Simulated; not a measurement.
**CdSe (Cadmoselite): converging the G0W0 gap**

How do accuracy and time trade against each other in G0W0 on CdSe (Cadmoselite)?

Calculated with an electronic-structure code; G0W0 on PBE, plane waves, PAW.

The database entry behind the starting cell differs from later determinations by our own check (inner coordinate of an old entry), so it need not match the best structure at ambient conditions.

**1. Starting point**

It takes space group P6_3mc (No. 186, hexagonal). The conventional cell has a = 4.300 Å, b = 4.300 Å, c = 7.020 Å, α = 90.00°, β = 90.00°, γ = 120.00°. Nearest to Cd lie 4 Se at 2.61 to 2.70 Å. Se has 4 Cd at 2.61 to 2.70 Å nearest. Farther neighbours and most contacts between anions are not listed.

The cell and positions come from the Crystallography Open Database and are kept as given unless a step says otherwise.

**2. 468 empty bands, screening to 150 eV**

G0W0 replaces the xc potential by the self-energy, built once from these orbitals. Only a window of levels is corrected, while the sums run over the empty bands that the input names. This step takes hard PAW files.

Contents of input.yaml:

```yaml
crystal:
  lattice:
    - [4.3, 0.0, 0.0]
    - [-2.15, 3.7239092363, 0.0]
    - [0.0, 0.0, 7.02]
  atoms:
    - { symbol: Cd, position: [0.3333333333, 0.6666666667, 0.0] }
    - { symbol: Cd, position: [0.6666666667, 0.3333333333, 0.5] }
    - { symbol: Se, position: [0.3333333333, 0.6666666667, 0.385] }
    - { symbol: Se, position: [0.6666666667, 0.3333333333, 0.885] }
kpoints:
  mp_grid: { grid: [6, 6, 4] }
hamiltonian:
  xc: pbe
  pseudopotentials: { kind: paw, source: dft }
scf:
  occupations: { method: fixed }
gw:
  n_empty_bands: 468
  ecut_chi: 150
  qp_bands: [v2, c2]
  qp_kpoints: band_edges
  screening: { model: contour_deformation }
```

Command:

```console
dft run input.yaml --threads 3 --pin off --max-ram 92160MiB --backend cuda --events-out ev --progress --plain --runs-dir out --devices 1 --max-vram 13GiB
```

Numbers of over 12 decimals in the logs are rounded to 6 here.

What it wrote:

```text
GPUs: using 1 of 1 available (devices: 1).
Engine: dft, x86_64-unknown-linux-gnu
Pseudopotentials: kind: paw
Pseudopotential: Cd, paw, valence charge 20, recommended cutoff 520 eV (normal), Cd.paw
Pseudopotential: Se, paw, valence charge 16, recommended cutoff 580 eV (normal), Se.paw
Functional definition: PBE
  parameter kappa = 0.804
  parameter beta = 0.066725
  exchange = pbe_x(kappa = kappa, mu = beta*pi^2/3)
  correlation = pbe_c(beta = beta)
device memory: the entry about to start is reckoned to put 2.2 GiB on a device that reports 41.5 GiB free (of which the cap on the GPU budget leaves the run 13.0 GiB)
GPU FFT provider: cuFFT
GPU libraries: cuBLAS 13.8.2, cuFFT 12.4.0, cuSOLVER 12.3.4
Crystal: 4 atoms, lattice volume = 112.410 Å³
Basis set: ecut = 580 eV, 3573 PW (Γ)
Bands: 44, of which v1, the nominal top of the filled ones, is band 36 counted from 1 (35 counted from 0)
Symmetry: 12 space group operations
Space group: P63mc (ITA 186), of the structure as read, at distance tolerance 4.8e-5 Å
k-points: 21 of 144 (time reversal used)
Non-local potential: Cd, projectors of the file, l = 0: 3, l = 1: 3, l = 2: 2, l = 3: 2
Non-local potential: Se, projectors of the file, l = 0: 2, l = 1: 2, l = 2: 3, l = 3: 1
PAW form: soft (Blöchl's): semilocal exchange-correlation on the pseudo side does not see the compensation charge
PAW one-centre angular grid: Cd, 590 points (default); XC on 64 Gauss nodes
PAW one-centre angular grid: Se, 590 points (default); XC on 64 Gauss nodes
Initial density: superposition of atomic densities (chi_scale 0.1, normalization cell, long waves kept (reshape's long-wave potential 0.00 eV rms))
Initial wavefunctions: pseudopotential atomic-orbital guess
GPU buffer pool allocated for 77760 grid points (all kernels)
GPU transforms: local potential and band sums: pruned to the plane-wave sphere, on 36×36×60
Functional: x = pbe(κ = 0.804, μ = 0.219515), c = pbe(β = 0.066725)
SCF iter   1: F=—  HF=-27453.832892 eV  |F-HF|=—  |Δ(HF+E_count)|=         —  Δρ=5.78e-2  dr2=3.70e0  ethr=3.10e-3  ⟨swp⟩=3.9  Hψ=2754  notcnv=0  defer=110
preconditioner: auto → Resta (q_TF=auto, 2.533 Å⁻¹)  ε∞=3.6  [insulator: Δε(μ)=0.366 eV  Ē_g=12.976 eV  n_scr=34 (ndim 8)  ℏωp=21.0 eV  f_vac=0.161  ε∞_Penn≈3.6]
SCF iter   2: F=—  HF=-27452.591244 eV  |F-HF|=—  |Δ(HF+E_count)|=    1.24e0  Δρ=1.82e-2  dr2=2.79e-1  ethr=3.10e-3  ⟨swp⟩=2.9  Hψ=1856  notcnv=0  defer=109
SCF iter   3: F=—  HF=-27452.512727 eV  |F-HF|=—  |Δ(HF+E_count)|=   7.85e-2  Δρ=9.02e-3  dr2=5.58e-2  ethr=3.88e-4  ⟨swp⟩=3.0  Hψ=1849  notcnv=0  defer=125
SCF iter   4: F=—  HF=-27452.502130 eV  |F-HF|=—  |Δ(HF+E_count)|=   1.06e-2  Δρ=1.00e-3  dr2=2.52e-3  ethr=7.76e-5  ⟨swp⟩=2.0  Hψ=1639  notcnv=0  defer=125
SCF iter   5: F=—  HF=-27452.502321 eV  |F-HF|=—  |Δ(HF+E_count)|=   1.90e-4  Δρ=5.05e-4  dr2=4.56e-4  ethr=3.50e-6  ⟨swp⟩=2.0  Hψ=1513  notcnv=0  defer=125
SCF iter   6: F=—  HF=-27452.502756 eV  |F-HF|=—  |Δ(HF+E_count)|=   4.35e-4  Δρ=2.09e-4  dr2=7.85e-5  ethr=6.33e-7  ⟨swp⟩=2.0  Hψ=1511  notcnv=0  defer=125
SCF iter   7: F=—  HF=-27452.502920 eV  |F-HF|=—  |Δ(HF+E_count)|=   1.65e-4  Δρ=4.19e-5  dr2=1.92e-6  ethr=1.09e-7  ⟨swp⟩=2.0  Hψ=1339  notcnv=0  defer=111
SCF iter   8: F=-27452.502929 eV  HF=-27452.502928 eV  |F-HF|=3.19e-7  |Δ(HF+E_count)|=   8.12e-6  Δρ=7.37e-6  dr2=8.20e-8  ethr=1.39e-10  ⟨swp⟩=8.8  Hψ=4250  notcnv=0
SCF 1 converged in 8 iterations: F = -27452.502929 eV  dr2 = 8.20e-8
  greatest PAW one-centre occupation: 0.999 electrons in one spin orbital (limit 2), on the Cd atom at site 1 (counted from 0), in its partial waves of l = 0
device memory: the entry about to start is reckoned to put 2.3 GiB (of the 2.5 GiB reckoned in all, the device holds 0.2 GiB already) on a device that reports 41.3 GiB free (of which the cap on the GPU budget leaves the run 12.8 GiB)
NSCF: frozen V_eff on 21 k-points, pencils in batches of 32, up to order 176
the band table was solved once the SCF had ended and its energy, with any forces and stress, was formed, with the checks that follow a solve (3562 applications of the Hamiltonian). They found nothing against the state; the energy, forces and stress were not computed again (output.eigenvalues in the input reference)
device memory: the entry about to start is reckoned to put 7.4 GiB on a device that reports 43.5 GiB free (of which the cap on the GPU budget leaves the run 13.0 GiB)
NSCF: frozen V_eff on 21 k-points
G₀W₀ screening: q 1/21
[... further progress lines ...]
SCF converged after 8 iterations
Free energy (F): -27452.502929 eV
Harris-Foulkes:  -27452.502928 eV  (|F-HF|=3.19e-7)
Internal energy: -27452.502929 eV  (E = F + TS)
E sigma→0 (E₀):  -27452.502929 eV
Fermi energy:    7.779340 eV
--- Per-component energies (eV) ---
  E_band       = -1757.534923
  E_kinetic    = 1808.185006
  E_local      = -16405.589754  (includes V_loc(G=0)·N_el)
  E_nonlocal   = 1924.680405
  E_hartree    = 5599.049409
  E_xc         = -754.657598
  E_vxc        = -783.831931  (∫ρ·V_xc dr)
  E_paw        = -11301.167253  (= ΣΔE_a)
  E_vpaw       = 500.915620  (= ΣTr[D̂ρ^β])
  E_aug_tail   = -0.000376  (compensation charges beyond the density's cutoff)
  E_ewald      = -8323.002769
  E_smearing   = -0.000000  (= −TS)
  E_closure    = 0.000000  (closes the sum)
[...]
gw.qp_kpoints: band_edges: 14 of 21 stored k-points solved, in 1 pass; an edge of the gap read off the rows below is read off those points alone
    valence top: of the k-points left out ik 12 came nearest to being solved in a further pass, in band 36 (counted from 1, as in the quasiparticle table): it holds the edge there only if its correction is more favourable than any solved in that band by at least 0.559 eV; those differ by 0.134 eV
    conduction bottom: of the k-points left out ik 12 came nearest to being solved in a further pass, in band 37 (counted from 1, as in the quasiparticle table): it holds the edge there only if its correction is more favourable than any solved in that band by at least 2.342 eV; those differ by 0.157 eV
  `?` marks the rows in doubt; gw_qp.tsv's column doubts and the gw_qp event give each row's grounds
    ik  band        ε_KS         Σx   Σc(E_QP)       V_xc       Z   E_QP_lin       E_QP  E_QP is
     0    35      7.7793   -19.9292     1.8156   -17.4819  0.7340     7.0645     7.1476  root ?
     0    36      7.7793   -19.9292     1.8156   -17.4819  0.7340     7.0645     7.1476  root ?
     0    37      8.4807    -9.4631    -3.3798   -12.8672  0.7682     8.5050     8.5049  root
     0    38      9.9010    -8.5066    -3.8592   -12.4862  0.7632    10.0221    10.0213  root
     1    35      7.6668   -19.7791     1.8630   -17.2784  0.7331     6.9405     7.0291  root ?
     1    36      7.6668   -19.7791     1.8630   -17.2784  0.7331     6.9405     7.0291  root ?
     1    37      9.5064   -10.6689    -3.2356   -13.9092  0.7573     9.5112     9.5112  root
     1    38     10.0050    -8.5323    -3.8747   -12.5287  0.7621    10.1274    10.1266  root
     2    35      7.4067   -19.4348     1.9589   -16.8271  0.7310     6.6570     6.7579  root ?
     2    36      7.4067   -19.4348     1.9589   -16.8271  0.7310     6.6570     6.7579  root ?
     2    37     10.1180    -9.1525    -3.8006   -13.0612  0.7581    10.2268    10.2261  root
     2    38     10.1180    -9.1525    -3.8006   -13.0612  0.7581    10.2268    10.2261  root
     3    35      7.5637   -19.6188     1.8942   -17.0829  0.7322     6.8293     6.9220  root ?
     3    36      7.5805   -19.0893     1.8474   -16.6006  0.7310     6.8470     6.9392  root ?
     3    37      9.7964   -10.5103    -3.3513   -13.8907  0.7569     9.8256     9.8255  root
     3    38     10.8874    -8.9947    -4.0089   -13.1583  0.7533    11.0437    11.0421  root
     4    35      7.3009   -18.9377     1.9468   -16.3413  0.7291     6.5494     6.6513  root ?
     4    36      7.4289   -19.4294     1.9421   -16.8402  0.7310     6.6832     6.7819  root ?
     4    37     10.2744   -10.1084    -3.5959   -13.7731  0.7539    10.3435    10.3432  root
     4    38     10.9761    -9.0456    -4.0483   -13.2559  0.7517    11.1398    11.1381  root
     5    35      7.1238   -19.0215     2.0461   -16.3184  0.7283     6.3546     6.4668  root ?
     5    36      7.1238   -19.0215     2.0461   -16.3184  0.7283     6.3546     6.4668  root ?
     5    37     10.9682    -9.4472    -4.0164   -13.6139  0.7483    11.1199    11.1184  root
     5    38     10.9682    -9.4472    -4.0164   -13.6139  0.7483    11.1199    11.1184  root
     6    35      7.0146   -18.3128     2.0445   -15.6090  0.7258     6.2394     6.3553  root ?
     6    36      7.1463   -19.0336     2.0464   -16.3305  0.7281     6.3782     6.4896  root ?
     6    37     10.7885    -9.2185    -3.9637   -13.3253  0.7524    10.9329    10.9316  root
     6    38     11.2063    -7.8573    -3.9668   -11.9264  0.7587    11.3093    11.3087  root
     7    35      6.9852   -18.8149     2.0973   -16.0569  0.7267     6.2065     6.3246  root ?
     7    36      6.9979   -18.5137     2.0814   -15.7721  0.7254     6.2203     6.3376  root ?
     7    37     10.6273    -8.1971    -3.8701   -12.1565  0.7600    10.7170    10.7166  root
     7    38     11.3357    -8.1787    -4.0559   -12.3651  0.7549    11.4672    11.4661  root
     8    35      6.6268   -18.3542     2.1171   -15.4711  0.7222     5.8268     5.8608  root ?
     8    36      6.6268   -18.3542     2.1171   -15.4711  0.7222     5.8268     5.8608  root ?
     8    37     11.0226    -8.0452    -3.9411   -12.0791  0.7580    11.1159    11.1154  root
     8    38     11.0226    -8.0452    -3.9411   -12.0791  0.7580    11.1159    11.1154  root
     9    35      6.5438   -17.7810     2.1192   -14.8887  0.7206     5.7374     5.7707  root ?
     9    36      6.9484   -18.7493     2.0372   -15.9744  0.7261     6.1664     6.2107  root ?
     9    37     11.0104    -8.7681    -4.0666   -12.9962  0.7531    11.1736    11.1719  root
     9    38     11.0937    -7.7398    -3.8791   -11.6921  0.7614    11.1671    11.1669  root
    10    35      6.7212   -18.1354     2.0864   -15.2860  0.7224     5.9238     5.9584  root ?
    10    36      6.7786   -18.5246     2.0763   -15.6929  0.7242     5.9866     6.0233  root ?
    10    37     10.6169    -7.9754    -3.8523   -11.9109  0.7621    10.7005    10.7001  root
    10    38     11.1463    -7.8320    -3.9198   -11.8335  0.7598    11.2283    11.2279  root
    11    35      6.4896   -17.9744     2.1311   -15.0812  0.7193     5.6918     5.7275  root ?
    11    36      6.4896   -17.9744     2.1311   -15.0812  0.7193     5.6918     5.7275  root ?
    11    37     10.7726    -7.8264    -3.8448   -11.7371  0.7624    10.8388    10.8385  root
    11    38     10.7726    -7.8264    -3.8448   -11.7371  0.7624    10.8388    10.8385  root
    17    35      6.6290   -18.0620     2.0972   -15.2045  0.7212     5.8330     5.8688  root ?
    17    36      6.6290   -18.0620     2.0972   -15.2045  0.7212     5.8330     5.8688  root ?
    17    37     11.3511    -8.2443    -4.0275   -12.3938  0.7549    11.4739    11.4730  root
    17    38     11.3511    -8.2443    -4.0275   -12.3938  0.7549    11.4739    11.4730  root
    20    35      6.7244   -18.1792     2.0871   -15.3333  0.7220     5.9300     5.9656  root ?
    20    36      6.7244   -18.1792     2.0871   -15.3333  0.7220     5.9300     5.9656  root ?
    20    37     11.5809    -8.1544    -4.1477   -12.4630  0.7538    11.7435    11.7418  root
    20    38     11.5809    -8.1544    -4.1477   -12.4630  0.7538    11.7435    11.7418  root
```

It took 80 s on 1 × NVIDIA H100 80GB HBM3 (shared by 6 runs) with 3 threads of AMD EPYC 7R13 (Zen 3), shared host; peak memory 2.8 GiB; 2.1 min of CPU time.

In the SCF lines HF is the Harris–Foulkes energy and dr2 the Hartree energy of the density residual, in eV; the loop may stop once dr2 is under the threshold and the program's other checks hold. Hψ counts applications of the Hamiltonian.

This step gave:

| Item | Value |
| --- | --- |
| bands summed | 504 |
| RPA ε∞ on this mesh (eigenvalues) | 10.97, 11.30, 11.30 |
| plane waves in the screening matrix | 465 |
| q-points in the mesh | 144 |
| G0W0 gap on the mesh | 1.357 eV |
| k of the valence top | 0, 0, 0 |
| k of the conduction bottom | 0, 0, 0 |
| starting gap on the mesh | 0.7013 eV |
| Z at the valence top | 0.7340 |
| Z at the conduction bottom | 0.7682 |
| least direct G0W0 gap on the computed points | 1.357 eV |

The gap on the mesh goes from 0.70 eV to 1.36 eV, a correction of +0.66 eV. The program marks an edge row as in doubt. Between the two edge states, bare exchange in place of the xc potential would open the gap by 5.85 eV, and correlation takes back 5.20 eV.

(Continued in part 2 of 2.)

[Paths, hosts, dates, memory and timing lines, banners, echoed tables and standing remarks are left out of the program output.]

[Logs are printed without paths, hosts, clocks, repeated set-up lines and the standing remarks that a program may print on its own settings, such as how far it seeks lower states.]

[Runs of the session that timed out or met a known fault of the program may be left out.]

[Cells called generated may have been cut or substituted from an entry of the Crystallography Open Database or the Materials Project.]

[Hosts, paths, dates, database ids (printed as entryN), source tags and the programs' standing remarks are cut or masked in the printed files.]
